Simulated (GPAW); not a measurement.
## Work function of 1T-ZrS2 monolayer at several levels

Wanted: work functions and dipole of 1T-ZrS2 monolayer, with the cost of each level. Where a layer proves gapped, the work function hangs on where the smearing puts the Fermi level, and the band edges take its place.

Program: GPAW 26.7.0. Level of theory: GPAW, PAW setups; layer in a repeated cell with vacuum, relaxation of atoms and in-plane cell, in the first sound run; inputs show where later runs differ. Results are calculated unless marked as measured.

### Step 1. Starting point

The cell holds 3 atoms: 2 S and 1 Zr. Cell: a = 3.680 Å, b = 3.680 Å, c = 21.151 Å, α = 90.0°, β = 90.0°, γ = 120.0°. Vacuum lies along c.

### Step 2. Relaxing the atoms

The atoms are relaxed first, since the surface dipole, and with it the work function, follows the positions of the outer layers.

Contents of run.py:

```python
import json
import numpy as np
from ase import Atoms
from ase.filters import FrechetCellFilter
from ase.optimize import BFGS
from gpaw import GPAW, PW

slab = Atoms(
    ['S', 'Zr', 'S'],
    positions=[
        [1.84000, 1.06232, 9.00000],
        [0.00000, 0.00000, 10.57540],
        [-0.00000, 2.12465, 12.15080]],
    cell=[[3.68, 0.0, 0.0], [-1.84, 3.18697, 0.0], [0.0, 0.0, 21.1508]],
    pbc=[True, True, True])

slab.calc = GPAW(mode=PW(600), xc='PBE', kpts={'size': (9, 9, 1), 'gamma': True},
                 occupations={'name': 'fermi-dirac', 'width': 0.05}, nbands='160%',
                 convergence={'density': 1e-05}, maxiter=200,
                 symmetry={'tolerance': 1e-3}, txt='slab.txt')
result = {}
# The in-plane cell is free; stress needs a cell that repeats along all three vectors
path = []
opt = BFGS(FrechetCellFilter(slab, mask=[1, 1, 0, 0, 0, 1]), maxstep=0.2)
opt.attach(lambda: path.append((slab.get_potential_energy(), slab.positions.tolist(), slab.get_forces().tolist())))
result['relaxed'] = bool(opt.run(fmax=0.02, steps=45))
result['path'] = path
result['cell'] = slab.cell.tolist()
print('in-plane lattice', slab.cell.cellpar().round(4)[[0, 1, 5]])
energy = slab.get_potential_energy()
fermi = slab.calc.get_fermi_level()
v = slab.calc.get_electrostatic_potential().mean((0, 1)) - fermi
n = slab.calc.get_pseudo_density().mean((0, 1))
L = slab.cell[2, 2]
z = np.arange(len(v)) * L / len(v)
low, high = slab.positions[:, 2].min(), slab.positions[:, 2].max()
below, above = np.interp([low - 6.8, high + 6.8], z, v)
slopes = [np.interp(x, z, np.gradient(v, z)) for x in (low - 6.8, high + 6.8)]
eps = np.array([[slab.calc.get_eigenvalues(k, s) for k in range(len(slab.calc.get_ibz_k_points()))]
                for s in range(slab.calc.get_number_of_spins())]) - fermi
top, bottom = eps[eps < 0].max(), eps[eps > 0].min()
dipole = slab.get_dipole_moment()[2]
print(f'energy {energy:.4f} eV, Fermi level {fermi:.4f} eV, dipole {dipole:.5f} e A')
print(f'potential 6.8 A off the faces, from the Fermi level: lower {below:.4f} eV, upper {above:.4f} eV')
print(f'slope of the potential there: lower {slopes[0]:.5f}, upper {slopes[1]:.5f} eV/A')
print(f'nearest levels on the mesh: {top:.4f} and {bottom:.4f} eV')
print('magnetic moment', round(slab.get_magnetic_moment(), 3))
result.update(energy=energy, fermi=fermi, dipole=dipole, below=below, above=above, slopes=slopes, edges=[top, bottom],
              z=z.tolist(), v=v.tolist(), n=n.tolist(), positions=slab.positions.tolist(),
              forces=slab.get_forces(apply_constraint=False).tolist(), moments=slab.get_magnetic_moments().tolist())
json.dump(result, open('result.json', 'w'))
```

Launch:

```bash
> OMP_NUM_THREADS=1 OPENBLAS_NUM_THREADS=1 python run.py
```

What it wrote:

```text
Step          Energy          fmax
BFGS:    0      -20.145327        1.307941
BFGS:    1      -20.200708        1.085546
BFGS:    2      -20.298214        0.357747
BFGS:    3      -20.302073        0.229755
BFGS:    4      -20.305631        0.158175
BFGS:    5      -20.313158        0.147973
BFGS:    6      -20.315553        0.069416
BFGS:    7      -20.316036        0.012115
in-plane lattice [  3.6814   3.6814 120.    ]
energy -20.3160 eV, Fermi level -2.7553 eV, dipole 0.00001 e A
potential 6.8 A off the faces, from the Fermi level: lower 5.8866 eV, upper 5.8866 eV
slope of the potential there: lower -0.00000, upper 0.00000 eV/A
nearest levels on the mesh: -0.5797 and 0.6368 eV
magnetic moment 0.0
```

Run time: 3.7 min. Hardware: 1 thread of Arm Neoverse V2, shared host; peak memory 0.35 GiB.

This step gave:

| Item | Value |
| --- | --- |
| dipole along the normal | 6.81e-6 e·Å |
| levels nearest the Fermi level on the mesh | -0.5797, 0.6368 eV from the Fermi level |

Table of electrostatic potential energy of an electron (without an applied field's), less the Fermi level, planar mean by z:

| z (Å) | electrostatic potential energy of an electron (without an applied field's), less the Fermi level, planar mean (eV) |
| --- | --- |
| 0.0 | 5.89 |
| 0.5 | 5.89 |
| 1.0 | 5.89 |
| 1.5 | 5.89 |
| 2.0 | 5.89 |
| 2.5 | 5.89 |
| 3.0 | 5.89 |
| 3.5 | 5.89 |
| 4.0 | 5.89 |
| 4.5 | 5.89 |
| 5.0 | 5.89 |
| 5.5 | 5.89 |
| 6.0 | 5.88 |
| 6.5 | 5.88 |
| 7.0 | 5.84 |
| 7.5 | 5.66 |
| 8.0 | 4.77 |
| 8.5 | 0.585 |
| 9.0 | -11.5 |
| 9.5 | -8.05 |
| 10.0 | -7.98 |
| 10.5 | -16.7 |
| 11.0 | -10.7 |
| 11.5 | -6.30 |
| 12.0 | -13.2 |
| 12.5 | -2.25 |
| 13.0 | 4.07 |
| 13.5 | 5.52 |
| 14.0 | 5.81 |
| 14.5 | 5.87 |
| 15.0 | 5.88 |
| 15.5 | 5.89 |
| 16.0 | 5.89 |
| 16.5 | 5.89 |
| 17.0 | 5.89 |
| 17.5 | 5.89 |
| 18.0 | 5.89 |
| 18.5 | 5.89 |
| 19.0 | 5.89 |
| 19.5 | 5.89 |
| 20.0 | 5.89 |
| 20.5 | 5.89 |
| 21.0 | 5.89 |

Table of pseudo valence density, planar mean by z:

| z (Å) | pseudo valence density, planar mean (e/Å³) |
| --- | --- |
| 5 | 5.1e-6 |
| 6 | 1.1e-4 |
| 7 | 0.00263 |
| 8 | 0.0637 |
| 9 | 0.320 |
| 10 | 0.458 |
| 11 | 0.568 |
| 12 | 0.325 |
| 13 | 0.0982 |
| 14 | 0.00429 |
| 15 | 1.8e-4 |
| 16 | 8.0e-6 |

The relaxation lowered the energy of the cell by 0.171 eV (energies extrapolated to zero smearing; the optimiser's log prints free energies). The largest force left on a free atom is 0.0096 eV/Å.

### Step 3. Plane waves, PBE

With the geometry fixed, the planar mean of the potential gives the vacuum level on each side.

This step: GPAW, PAW setups; slab in vacuum (GPAW 26.7.0).

The cell differs from the one that the last finished run ended in (c 21.151 → 20.896 Å).

run.py: that of step 2 with these lines changed.

```diff
@@ -3,4 +3,2 @@
 from ase import Atoms
-from ase.filters import FrechetCellFilter
-from ase.optimize import BFGS
 from gpaw import GPAW, PW
@@ -10,21 +8,14 @@
     positions=[
-        [1.84000, 1.06232, 9.00000],
-        [0.00000, 0.00000, 10.57540],
-        [-0.00000, 2.12465, 12.15080]],
-    cell=[[3.68, 0.0, 0.0], [-1.84, 3.18697, 0.0], [0.0, 0.0, 21.1508]],
-    pbc=[True, True, True])
+        [1.84068, 1.06271, 9.00000],
+        [0.00000, -0.00000, 10.44814],
+        [-0.00000, 2.12544, 11.89627]],
+    cell=[[3.68136, -0.0, 0.0], [-1.84068, 3.18815, 0.0], [0.0, 0.0, 20.8963]],
+    pbc=[True, True, False])
 
-slab.calc = GPAW(mode=PW(600), xc='PBE', kpts={'size': (9, 9, 1), 'gamma': True},
+slab.calc = GPAW(mode=PW(400), xc='PBE', kpts={'size': (9, 9, 1), 'gamma': True},
                  occupations={'name': 'fermi-dirac', 'width': 0.05}, nbands='160%',
                  convergence={'density': 1e-05}, maxiter=200,
+                 poissonsolver={'dipolelayer': 'xy'},
                  symmetry={'tolerance': 1e-3}, txt='slab.txt')
 result = {}
-# The in-plane cell is free; stress needs a cell that repeats along all three vectors
-path = []
-opt = BFGS(FrechetCellFilter(slab, mask=[1, 1, 0, 0, 0, 1]), maxstep=0.2)
-opt.attach(lambda: path.append((slab.get_potential_energy(), slab.positions.tolist(), slab.get_forces().tolist())))
-result['relaxed'] = bool(opt.run(fmax=0.02, steps=45))
-result['path'] = path
-result['cell'] = slab.cell.tolist()
-print('in-plane lattice', slab.cell.cellpar().round(4)[[0, 1, 5]])
 energy = slab.get_potential_energy()
```

What it wrote:

```text
energy -20.2277 eV, Fermi level -2.7185 eV, dipole -0.00026 e A
potential 6.8 A off the faces, from the Fermi level: lower 5.8861 eV, upper 5.8902 eV
slope of the potential there: lower -0.00001, upper 0.00001 eV/A
nearest levels on the mesh: -0.5794 and 0.6365 eV
magnetic moment 0.0
```

It took 18 s on 1 thread; peak memory 0.2 GiB.

Numbers from this step:

* dipole along the normal: -2.59e-4 e·Å
* levels nearest the Fermi level on the mesh: -0.5794, 0.6365 eV from the Fermi level
* upper work function: 5.890 eV
* lower work function: 5.886 eV
* upper ionisation energy: 6.470 eV

The electrostatic potential energy of an electron (without an applied field's), less the Fermi level, planar mean by z:

z (Å), electrostatic potential energy of an electron (without an applied field's), less the Fermi level, planar mean (eV) and a bar from the least value:
```
      0.0        5.9 ##############################
      0.5        5.9 ##############################
      1.0        5.9 ##############################
      1.5        5.9 ##############################
      2.0        5.9 ##############################
      2.5        5.9 ##############################
      3.0        5.9 ##############################
      3.5        5.9 ##############################
      4.0        5.9 ##############################
      4.5        5.9 ##############################
      5.0        5.9 ##############################
      5.5        5.9 ##############################
      6.0        5.9 ##############################
      6.5        5.9 ##############################
      7.0        5.8 ##############################
      7.5        5.5 ##############################
      8.0        4.2 ############################
      8.5       -1.8 ####################
      9.0      -13.0 #####
      9.5       -6.4 ##############
     10.0      -10.3 #########
     10.5      -16.7 
     11.0       -8.4 ###########
     11.5       -7.7 ############
     12.0      -11.9 ######
     12.5        0.2 ######################
     13.0        4.7 ############################
     13.5        5.6 ##############################
     14.0        5.8 ##############################
     14.5        5.9 ##############################
     15.0        5.9 ##############################
     15.5        5.9 ##############################
     16.0        5.9 ##############################
     16.5        5.9 ##############################
     17.0        5.9 ##############################
     17.5        5.9 ##############################
     18.0        5.9 ##############################
     18.5        5.9 ##############################
     19.0        5.9 ##############################
     19.5        5.9 ##############################
     20.0        5.9 ##############################
     20.5        5.9 ##############################
```

The pseudo valence density, planar mean by z:

| z (Å) | pseudo valence density, planar mean (e/Å³) |
| --- | --- |
| 5 | 7.7e-6 |
| 6 | 1.7e-4 |
| 7 | 0.00395 |
| 8 | 0.0936 |
| 9 | 0.325 |
| 10 | 0.542 |
| 11 | 0.479 |
| 12 | 0.319 |
| 13 | 0.0667 |
| 14 | 0.00291 |
| 15 | 1.2e-4 |
| 16 | 5.3e-6 |

The layer is gapped, so the Fermi level lies somewhere inside the gap, set by smearing and numerics, and these work functions are no property of the material; the band edges below the vacuum level are. The potential is flat to 6.6e-6 eV/Å where it is read, so the vacuum is wide enough.

### Step 4. Self-consistent run: xc = "LDA"

The same geometry under LDA, to see how far the functional moves the levels against the vacuum.

run.py: that of step 3 with these lines changed.

```diff
@@ -14,3 +14,3 @@
 
-slab.calc = GPAW(mode=PW(400), xc='PBE', kpts={'size': (9, 9, 1), 'gamma': True},
+slab.calc = GPAW(mode=PW(400), xc='LDA', kpts={'size': (9, 9, 1), 'gamma': True},
                  occupations={'name': 'fermi-dirac', 'width': 0.05}, nbands='160%',
```

What it wrote:

```text
energy -22.0501 eV, Fermi level -2.9426 eV, dipole -0.00026 e A
potential 6.8 A off the faces, from the Fermi level: lower 6.1033 eV, upper 6.1074 eV
slope of the potential there: lower -0.00001, upper 0.00001 eV/A
nearest levels on the mesh: -0.5208 and 0.5782 eV
magnetic moment 0.0
```

Elapsed: 17 s, on 1 thread; peak memory 0.19 GiB.

Numbers from this step:

```yaml
levels_nearest_the_fermi_level_on_the_mesh: -0.5208, 0.5782 eV from the Fermi level
upper_work_function: 6.107 eV
lower_work_function: 6.103 eV
upper_ionisation_energy: 6.628 eV
```

Electrostatic potential energy of an electron (without an applied field's), less the Fermi level, planar mean against z:

| z (Å) | electrostatic potential energy of an electron (without an applied field's), less the Fermi level, planar mean (eV) |
| --- | --- |
| 0.0 | 6.11 |
| 0.5 | 6.10 |
| 1.0 | 6.10 |
| 1.5 | 6.10 |
| 2.0 | 6.10 |
| 2.5 | 6.10 |
| 3.0 | 6.10 |
| 3.5 | 6.10 |
| 4.0 | 6.10 |
| 4.5 | 6.10 |
| 5.0 | 6.10 |
| 5.5 | 6.10 |
| 6.0 | 6.10 |
| 6.5 | 6.09 |
| 7.0 | 6.03 |
| 7.5 | 5.76 |
| 8.0 | 4.41 |
| 8.5 | -1.57 |
| 9.0 | -12.8 |
| 9.5 | -6.18 |
| 10.0 | -9.98 |
| 10.5 | -16.4 |
| 11.0 | -8.07 |
| 11.5 | -7.42 |
| 12.0 | -11.6 |
| 12.5 | 0.398 |
| 13.0 | 4.89 |
| 13.5 | 5.86 |
| 14.0 | 6.06 |
| 14.5 | 6.10 |
| 15.0 | 6.11 |
| 15.5 | 6.11 |
| 16.0 | 6.11 |
| 16.5 | 6.11 |
| 17.0 | 6.11 |
| 17.5 | 6.11 |
| 18.0 | 6.11 |
| 18.5 | 6.11 |
| 19.0 | 6.11 |
| 19.5 | 6.11 |
| 20.0 | 6.11 |
| 20.5 | 6.11 |

Table of pseudo valence density, planar mean by z:

z (Å), pseudo valence density, planar mean (e/Å³) and a bar from the least value:
```
     0.00      0.000 
     0.64      0.000 
     1.07      0.000 
     1.71      0.000 
     2.13      0.000 
     2.77      0.000 
     3.41      0.000 
     3.84      0.000 
     4.48      0.000 
     5.12      0.000 
     5.54      0.000 
     6.18      0.000 
     6.61      0.001 
     7.25      0.009 
     7.89      0.065 ##
     8.32      0.201 ########
     8.96      0.316 ############
     9.60      0.399 ###############
    10.02      0.556 #####################
    10.66      0.794 ##############################
    11.09      0.426 ################
    11.73      0.365 ##############
    12.37      0.288 ###########
    12.79      0.120 #####
    13.43      0.017 #
    14.07      0.002 
    14.50      0.001 
    15.14      0.000 
    15.57      0.000 
    16.21      0.000 
    16.84      0.000 
    17.27      0.000 
    17.91      0.000 
    18.55      0.000 
    18.98      0.000 
    19.62      0.000 
    20.04      0.000 
    20.68      0.000
```

Force by atom:

| atom | x (eV/Å) | y (eV/Å) | z (eV/Å) | size |
| --- | --- | --- | --- | --- |
| S1 | 0.000 | 0.000 | 0.524 | 0.524 |
| Zr2 | 0.000 | 0.000 | 0.000 | 0.000 |
| S3 | 0.000 | 0.000 | -0.524 | 0.524 |

The highest filled level lies 0.521 eV under the Fermi level, so the ionisation energy from the upper face is 6.107 + 0.521 = 6.628 eV, against 6.470 eV in the base run.

### Step 5. Self-consistent run: xc = "RPBE"

The same geometry under RPBE, to see how far the functional moves the levels against the vacuum.

run.py: that of step 4 with these lines changed.

```diff
@@ -14,3 +14,3 @@
 
-slab.calc = GPAW(mode=PW(400), xc='LDA', kpts={'size': (9, 9, 1), 'gamma': True},
+slab.calc = GPAW(mode=PW(400), xc='RPBE', kpts={'size': (9, 9, 1), 'gamma': True},
                  occupations={'name': 'fermi-dirac', 'width': 0.05}, nbands='160%',
```

What it wrote:

```text
energy -19.2902 eV, Fermi level -2.6308 eV, dipole -0.00026 e A
potential 6.8 A off the faces, from the Fermi level: lower 5.8011 eV, upper 5.8052 eV
slope of the potential there: lower -0.00001, upper 0.00001 eV/A
nearest levels on the mesh: -0.6047 and 0.6617 eV
magnetic moment 0.0
```

Run time: 18 s. Hardware: 1 thread; peak memory 0.2 GiB.

This step gave:

```
levels nearest the Fermi level on the mesh : -0.6047, 0.6617 eV from the Fermi level
upper work function                        : 5.805 eV
lower work function                        : 5.801 eV
upper ionisation energy                    : 6.410 eV
```

The electrostatic potential energy of an electron (without an applied field's), less the Fermi level, planar mean by z:

| z (Å) | electrostatic potential energy of an electron (without an applied field's), less the Fermi level, planar mean (eV) |
| --- | --- |
| 0.0 | 5.80 |
| 0.5 | 5.80 |
| 1.0 | 5.80 |
| 1.5 | 5.80 |
| 2.0 | 5.80 |
| 2.5 | 5.80 |
| 3.0 | 5.80 |
| 3.5 | 5.80 |
| 4.0 | 5.80 |
| 4.5 | 5.80 |
| 5.0 | 5.80 |
| 5.5 | 5.80 |
| 6.0 | 5.80 |
| 6.5 | 5.79 |
| 7.0 | 5.73 |
| 7.5 | 5.45 |
| 8.0 | 4.13 |
| 8.5 | -1.85 |
| 9.0 | -13.1 |
| 9.5 | -6.55 |
| 10.0 | -10.4 |
| 10.5 | -16.8 |
| 11.0 | -8.45 |
| 11.5 | -7.78 |
| 12.0 | -12.0 |
| 12.5 | 0.124 |
| 13.0 | 4.60 |
| 13.5 | 5.55 |
| 14.0 | 5.75 |
| 14.5 | 5.79 |
| 15.0 | 5.80 |
| 15.5 | 5.80 |
| 16.0 | 5.81 |
| 16.5 | 5.81 |
| 17.0 | 5.81 |
| 17.5 | 5.81 |
| 18.0 | 5.81 |
| 18.5 | 5.81 |
| 19.0 | 5.81 |
| 19.5 | 5.81 |
| 20.0 | 5.81 |
| 20.5 | 5.81 |

The highest filled level lies 0.605 eV under the Fermi level, so the ionisation energy from the upper face is 5.805 + 0.605 = 6.410 eV, against 6.470 eV in the base run.

### Step 6. Self-consistent run: xc = "revPBE"

The same geometry under revPBE, to see how far the functional moves the levels against the vacuum.

run.py: that of step 5 with these lines changed.

```diff
@@ -14,3 +14,3 @@
 
-slab.calc = GPAW(mode=PW(400), xc='RPBE', kpts={'size': (9, 9, 1), 'gamma': True},
+slab.calc = GPAW(mode=PW(400), xc='revPBE', kpts={'size': (9, 9, 1), 'gamma': True},
                  occupations={'name': 'fermi-dirac', 'width': 0.05}, nbands='160%',
```

What it wrote:

```text
energy -19.4101 eV, Fermi level -2.6360 eV, dipole -0.00026 e A
potential 6.8 A off the faces, from the Fermi level: lower 5.7991 eV, upper 5.8032 eV
slope of the potential there: lower -0.00001, upper 0.00001 eV/A
nearest levels on the mesh: -0.5978 and 0.6548 eV
magnetic moment 0.0
```

Run time: 18 s. Hardware: 1 thread; peak memory 0.2 GiB.

This step gave:

```yaml
levels_nearest_the_fermi_level_on_the_mesh: -0.5978, 0.6548 eV from the Fermi level
upper_work_function: 5.803 eV
lower_work_function: 5.799 eV
upper_ionisation_energy: 6.401 eV
```

Table of electrostatic potential energy of an electron (without an applied field's), less the Fermi level, planar mean by z:

| z (Å) | electrostatic potential energy of an electron (without an applied field's), less the Fermi level, planar mean (eV) |
| --- | --- |
| 0.0 | 5.80 |
| 0.5 | 5.80 |
| 1.0 | 5.80 |
| 1.5 | 5.80 |
| 2.0 | 5.80 |
| 2.5 | 5.80 |
| 3.0 | 5.80 |
| 3.5 | 5.80 |
| 4.0 | 5.80 |
| 4.5 | 5.80 |
| 5.0 | 5.80 |
| 5.5 | 5.80 |
| 6.0 | 5.80 |
| 6.5 | 5.78 |
| 7.0 | 5.73 |
| 7.5 | 5.46 |
| 8.0 | 4.14 |
| 8.5 | -1.83 |
| 9.0 | -13.1 |
| 9.5 | -6.52 |
| 10.0 | -10.3 |
| 10.5 | -16.8 |
| 11.0 | -8.42 |
| 11.5 | -7.76 |
| 12.0 | -11.9 |
| 12.5 | 0.142 |
| 13.0 | 4.61 |
| 13.5 | 5.56 |
| 14.0 | 5.75 |
| 14.5 | 5.79 |
| 15.0 | 5.80 |
| 15.5 | 5.80 |
| 16.0 | 5.80 |
| 16.5 | 5.80 |
| 17.0 | 5.80 |
| 17.5 | 5.80 |
| 18.0 | 5.80 |
| 18.5 | 5.80 |
| 19.0 | 5.80 |
| 19.5 | 5.80 |
| 20.0 | 5.80 |
| 20.5 | 5.80 |

The highest filled level lies 0.598 eV under the Fermi level, so the ionisation energy from the upper face is 5.803 + 0.598 = 6.401 eV, against 6.470 eV in the base run.

(Part 1 of 2 ends here.)

[Logs are printed without paths, hosts, clocks, repeated set-up lines and the standing remarks that a program may print on its own settings, such as how far it seeks lower states.]

[Hosts, paths, dates, database ids (printed as entryN), source tags and the programs' standing remarks are cut or masked in the printed files.]
